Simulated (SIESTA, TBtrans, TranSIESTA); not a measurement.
# Green-function transport: 3 layers of NaF(001) between Nb(100) leads (relaxed at zero bias, lead layers held), part 4 of 4

A study of how the conductance of 3 layers of NaF(001) between Nb(100) leads (relaxed at zero bias, lead layers held) changes with the level of theory. The current runs along the third cell vector; the first and last atoms are layers of the leads.

SIESTA 5.4.2, TranSIESTA 5.4.2 and TBtrans 5.4.2; PBE, numerical atomic orbitals (DZP), PseudoDojo norm-conserving files converted to PSML; other levels are named step by step (the session's first sound run).

So far, conductance (G₀): step 6 (transmission at zero bias) 0.00179; step 8 (case basis SZP, periodic cell) 0.00233; step 10 (LDA PseudoDojo norm-conserving, case functional LDA, periodic …) 0.00629.

## (11) Self-consistent junction, 0 V (run 2)

This step: PBE, numerical atomic orbitals (DZP), PseudoDojo norm-conserving files converted to PSML; periodic run of the junction (SIESTA 5.4.2).

 The transverse mesh named in this case acts in the transmission step alone.

Input file DEV.fdf:

```
SystemLabel DEV
NumberOfAtoms 19
NumberOfSpecies 3
%block ChemicalSpeciesLabel
  1 41 Nb
  2 9 F
  3 11 Na
%endblock ChemicalSpeciesLabel
LatticeConstant 1.0 Ang
%block LatticeVectors
  3.320000 0.000000 0.000000
  0.000000 3.320000 0.000000
  0.000000 0.000000 29.520000
%endblock LatticeVectors
AtomicCoordinatesFormat Ang
%block AtomicCoordinatesAndAtomicSpecies
  0.000000 0.000000 0.830000 1
  1.660000 1.660000 2.490000 1
  0.000000 0.000000 4.150000 1
  1.660000 1.660000 5.810000 1
  0.000000 -0.000000 7.500204 1
  1.660000 1.660000 8.970407 1
  1.660000 1.660000 11.501320 2
  -0.000000 -0.000000 11.481174 3
  -0.000000 0.000000 13.934065 2
  1.660000 1.660000 13.936360 3
  1.660000 1.660000 16.348348 2
  -0.000000 -0.000000 16.356883 3
  1.660000 1.660000 18.846369 1
  0.000000 0.000000 20.320312 1
  1.660000 1.660000 22.000549 1
  0.000000 0.000000 23.710000 1
  1.660000 1.660000 25.370000 1
  0.000000 0.000000 27.030000 1
  1.660000 1.660000 28.690000 1
%endblock AtomicCoordinatesAndAtomicSpecies
XC.Functional GGA
XC.Authors PBE
PAO.BasisSize DZP
PAO.EnergyShift 0.01 Ry
PAO.SplitNorm 0.15
Mesh.Cutoff 300 Ry
ElectronicTemperature 300 K
Spin non-polarized
MaxSCFIterations 200
SCF.MustConverge true
SCF.DM.Tolerance 0.0001
SCF.H.Tolerance 0.001 eV
SCF.Mixer.Method Pulay
SCF.Mixer.Weight 0.05
SCF.Mixer.History 10
WriteMullikenPop 1
%block kgrid.MonkhorstPack
  8 0 0 0.0
  0 8 0 0.0
  0 0 2 0.0
%endblock kgrid.MonkhorstPack
%block TS.Elecs
  Left
  Right
%endblock TS.Elecs
%block TS.Elec.Left
  HS ELEC.TSHS
  DM-init bulk
  chemical-potential Left
  semi-inf-direction -A3
  electrode-position 1
  bulk true
  Eta 0.0001 eV
  Out-of-core true
  tbt.Out-of-core false
%endblock TS.Elec.Left
%block TS.Elec.Right
  HS ELEC.TSHS
  DM-init bulk
  chemical-potential Right
  semi-inf-direction +A3
  electrode-position end -1
  bulk true
  Eta 0.0001 eV
  Out-of-core true
  tbt.Out-of-core false
%endblock TS.Elec.Right
%block TS.ChemPots
  Left
  Right
%endblock TS.ChemPots
%block TS.ChemPot.Left
  mu V/2
  contour.eq
    begin
      C-Left
      T-Left
    end
%endblock TS.ChemPot.Left
%block TS.Contour.C-Left
  part circle
  from -80.0 eV + V/2 to -10 kT + V/2
  points 40
  method g-legendre
%endblock TS.Contour.C-Left
%block TS.Contour.T-Left
  part tail
  from prev to inf
  points 10
  method g-fermi
%endblock TS.Contour.T-Left
%block TS.ChemPot.Right
  mu -V/2
  contour.eq
    begin
      C-Right
      T-Right
    end
%endblock TS.ChemPot.Right
%block TS.Contour.C-Right
  part circle
  from -80.0 eV - V/2 to -10 kT - V/2
  points 40
  method g-legendre
%endblock TS.Contour.C-Right
%block TS.Contour.T-Right
  part tail
  from prev to inf
  points 10
  method g-fermi
%endblock TS.Contour.T-Right
TS.Elecs.Neglect.Principal true
TS.Contours.Eq.Pole 2.5 eV
%block TS.Contours.nEq
  neq
%endblock TS.Contours.nEq
%block TS.Contour.nEq.neq
  part line
  from -|V|/2 - 5 kT to |V|/2 + 5 kT
  delta 0.02 eV
  method mid-rule
%endblock TS.Contour.nEq.neq
Diag.ParallelOverK true
SaveElectrostaticPotential true
DM.UseSaveDM true
SolutionMethod diagon
TS.HS.Save true
```

Started as:

```bash
> OMP_NUM_THREADS=1 mpirun -n 4 siesta DEV.fdf > dense.scf0.out
```

Log:

```text
[...]
initatomlists: Number of atoms, orbitals, and projectors:     19   313   297
siesta: k-grid: Number of k-points = 77
Attempting to read DM from file... Failed...
InitMesh: MESH = 36 x 36 x 320 = 414720
[...]
iscf     Eharris(eV)        E_KS(eV)     FreeEng(eV)     dDmax    Ef(eV) dHmax(eV)
[...]
scf:   25   -27771.777255   -27771.777256   -27771.821331  0.000101 -3.929954  0.003368
   scf:   26   -27771.777258   -27771.777257   -27771.821331  0.000059 -3.929976  0.001836
   scf:   27   -27771.777256   -27771.777257   -27771.821332  0.000152 -3.930163  0.001184
   scf:   28   -27771.777260   -27771.777258   -27771.821332  0.000042 -3.930166  0.000878
[...]
SCF Convergence by DM+H criterion
max |DM_out - DM_in|         :     0.0000422515
max |H_out - H_in|      (eV) :     0.0008778399
SCF cycle converged after 28 iterations
siesta:         Total =  -27771.777258
siesta:         Fermi =      -3.930166
Job completed
```

The job ended after 1.8 min (4 MPI ranks of Arm Neoverse V2, shared host; peak memory 1.2 GiB).

Counted from each run's Fermi level, the end layer's on-site energies lie 0.011 eV from those of the bulk electrode, a small step on average.

## (12) Transmission at zero bias

This step: PBE, numerical atomic orbitals (DZP), PseudoDojo norm-conserving files converted to PSML; Hamiltonian of the periodic cell between leads' self-energies (TBtrans 5.4.2).

Input file TBT.fdf:

```
TS.Voltage 0 eV
TBT.HS DEV.TSHS
%block TBT.k
  32 0 0 0.0
  0 32 0 0.0
  0 0 1 0.0
%endblock TBT.k
%block TBT.Contour.line
  from -0.62 eV to 0.62 eV
  delta 0.04 eV
  method mid-rule
%endblock TBT.Contour.line
TBT.T.Bulk true
TBT.DOS.Gf true
TBT.T.Eig 0
TBT.Elecs.Eta 0.0001 eV
%include DEV.fdf
```

Started as:

```bash
> OMP_NUM_THREADS=1 mpirun -n 4 tbtrans TBT.fdf > dense.tbt0.out
```

Log:

```text
[set-up: chosen lines alone; mixer, timer, moment and ruler lines and repeats of a warning are left out throughout]
                           *  WELCOME TO TBtrans  *
reinit: Reading from file TBT.fdf
reinit: System Label: DEV
tbt: Number of transport k-points = 514
tbt: Electronic temperature (reference)             =  300.0000 K
tbt: No applied bias
tbt:           >> Electrodes <<
tbt: >> Left
tbt:   Chemical shift                               =    0.000000 eV
tbt:   Electronic temperature                       =  300.000000 K
[...]
tbt:   Chemical shift                               =    0.000000 eV
tbt:   Electronic temperature                       =  300.000000 K
tbt:   Electrode self-energy imaginary Eta          =  0.1000E-03 eV
ts:              >> TBtrans contour <<
 Left principal cell is perfect!
 Right principal cell is perfect!
Region (11): [A]-device
  [ 5 -- 15 ]
  [ 1 -- 4 ]
  [ 16 -- 19 ]
  [ 12 -- 15 ]
Region (3): [TRI] device region
tbt: [memory] sum of electrode and sparse: 8.708 MB
tbt: Estimated file size of DEV.TBT.nc: 19.228 MB
[...]
Currents (ensure entire Fermi function window):
Left -> Right, V [V] / I [A]:  0.00000     V /  0.00000     A
Left -> Right, V [V] / P [W]:  0.00000     V /  0.00000     W
```

Wall time 3.5 min (4 MPI ranks); peak memory 0.31 GiB.

One spin. Table of transmission by energy, zero at the Fermi level:

```tsv
energy (eV)	transmission
-0.600	6.2e-4
-0.560	8.3e-4
-0.520	0.00189
-0.480	8.0e-4
-0.440	0.00126
-0.400	0.00112
-0.360	7.0e-4
-0.320	0.00217
-0.280	9.1e-4
-0.240	0.00116
-0.200	0.00192
-0.160	0.00503
-0.120	0.00109
-0.080	0.00155
-0.040	0.00129
0.000	0.00338
0.040	0.00180
0.080	0.00207
0.120	0.00235
0.160	0.00326
0.200	0.00339
0.240	0.00452
0.280	0.0120
0.320	0.0398
0.360	0.0311
0.400	0.0177
0.440	0.0150
0.480	0.0200
0.520	0.0260
0.560	0.0327
0.600	0.0259
```

The conductance is 0.00217 G0, 21 % over that of the case periodic cell. That is a thermal mean; T at the Fermi level itself gives 0.00338 G0, and T(E) is not smooth near it. The layers next to the electrodes carry up to 4.1 times the density of states of their neighbours, as a mean over the energy window, which a clean join to the bulk electrodes would not give, so these densities of states aren't the junction's own. In two junctions of this kind that were run again with their own Hamiltonian in the electrode layers, the excess vanished and the conductance moved by 4 and 5 % (one of them with a smaller broadening too); single k-points can move more. Per area that is a resistance of 0.654 Ω µm².

## (13) Levels compared

This step: transmission of one junction over levels of basis, functional and code, with cost (SIESTA post-processed).

The levels are set side by side. They share one geometry, unless a row names other leads, so they differ by the settings that each row names.

Times from shared hosts; unsound rungs are left out. Ladder, by row:

```tsv
level	program	T at E_F, sum over listed spins	conductance (G0)	r.m.s. of T(E) from the first row	core-minutes, all zero-bias steps
periodic cell	TBtrans	0.002009	0.001794	0	11.44
basis SZP, periodic cell	TBtrans	0.00274	0.002328	0.004232	5.73
functional LDA, periodic cell	TBtrans	0.005782	0.00629	0.01423	12.32
periodic cell, transverse k mesh 32×32	TBtrans	0.003384	0.002174	0.004964	22.04
```

1e-10 stands for smaller values and for energies where a level's lead has no channel. Table of transmission by energy, zero at the Fermi level:

```tsv
energy (eV)	periodic cell	basis SZP, periodic cell	functional LDA, periodic cell	periodic cell, transverse k mesh …
-0.600	4.0e-4	3.6e-4	5.8e-4	6.2e-4
-0.520	3.3e-4	0.00862	5.0e-4	0.00189
-0.440	0.00387	8.8e-4	0.0114	0.00126
-0.360	5.4e-4	6.5e-4	9.5e-4	7.0e-4
-0.240	0.00142	0.00236	0.00339	0.00116
-0.200	0.00456	0.00701	0.0102	0.00192
-0.160	0.00110	0.00318	0.00213	0.00503
-0.080	0.00112	0.00133	0.00373	0.00155
0.000	0.00201	0.00274	0.00578	0.00338
0.080	0.00165	0.00196	0.0101	0.00207
0.160	0.00485	0.00798	0.0181	0.00326
0.240	0.00748	0.0141	0.0231	0.00452
0.360	0.0279	0.0304	0.0318	0.0311
0.440	0.00884	0.0115	0.0306	0.0150
0.520	0.0242	0.0226	0.0479	0.0260
0.600	0.0280	0.0267	0.0503	0.0259
```

## (14) Results

* conductance, periodic cell: 0.00179 G₀
* conductance, basis SZP, periodic cell: 0.00233 G₀
* conductance, functional LDA, periodic cell: 0.00629 G₀
* conductance, periodic cell, transverse k mesh 32×32: 0.00217 G₀
* largest force component left on a free atom in the relaxation shown, at its settings: 0.0625 eV/Å

What this shows: The conductance is 0.00179 G0 by periodic cell and spans 0.00179 (periodic cell) to 0.00629 G0 (functional LDA, periodic cell) over the 4 levels of the ladder counted here; side tests aren't counted. So the choice decides the result. In the case periodic cell the junction passes 0.065 % of what the lead's channels allow, which is tunnelling. Among rungs that give a conductance the cost spans 5.7 to 22 core-minutes on shared hosts, where costs within about 30 % count as alike and the number of cycles enters too; no other level comes within 10 % of the conductance by periodic cell. In the case periodic cell, transverse k mesh 32×32 T(E) doesn't run one way near the Fermi level; it lies from 0.0013 to 0.0034 within 0.08 eV. T(E) is not on one transverse mesh throughout (16×16 and 32×32), so differences between cases hold the meshes' errors too. The join to the bulk electrodes is poor in 4 of the transmission runs shown, as the density of states beside them shows, so differences of a few per cent between cases aren't significant. The barrier is strained to the lead's lattice, with one termination and registry; semilocal functionals give it too small a gap. Of the session's 16 records, 4 are not shown: repeated electrode runs and relaxations, cycles of the same form as earlier ones, some side tests of settings, or summaries that rest on unsound runs.

[Logs are printed without paths, hosts, clocks, repeated set-up lines and the standing remarks that a program may print on its own settings, such as how far it seeks lower states.]

[Hosts, paths, dates, database ids (printed as entryN), source tags and the programs' standing remarks are cut or masked in the printed files.]

[The hand estimate by Mott's formula is printed only where it lies within 25 % of the full integral.]
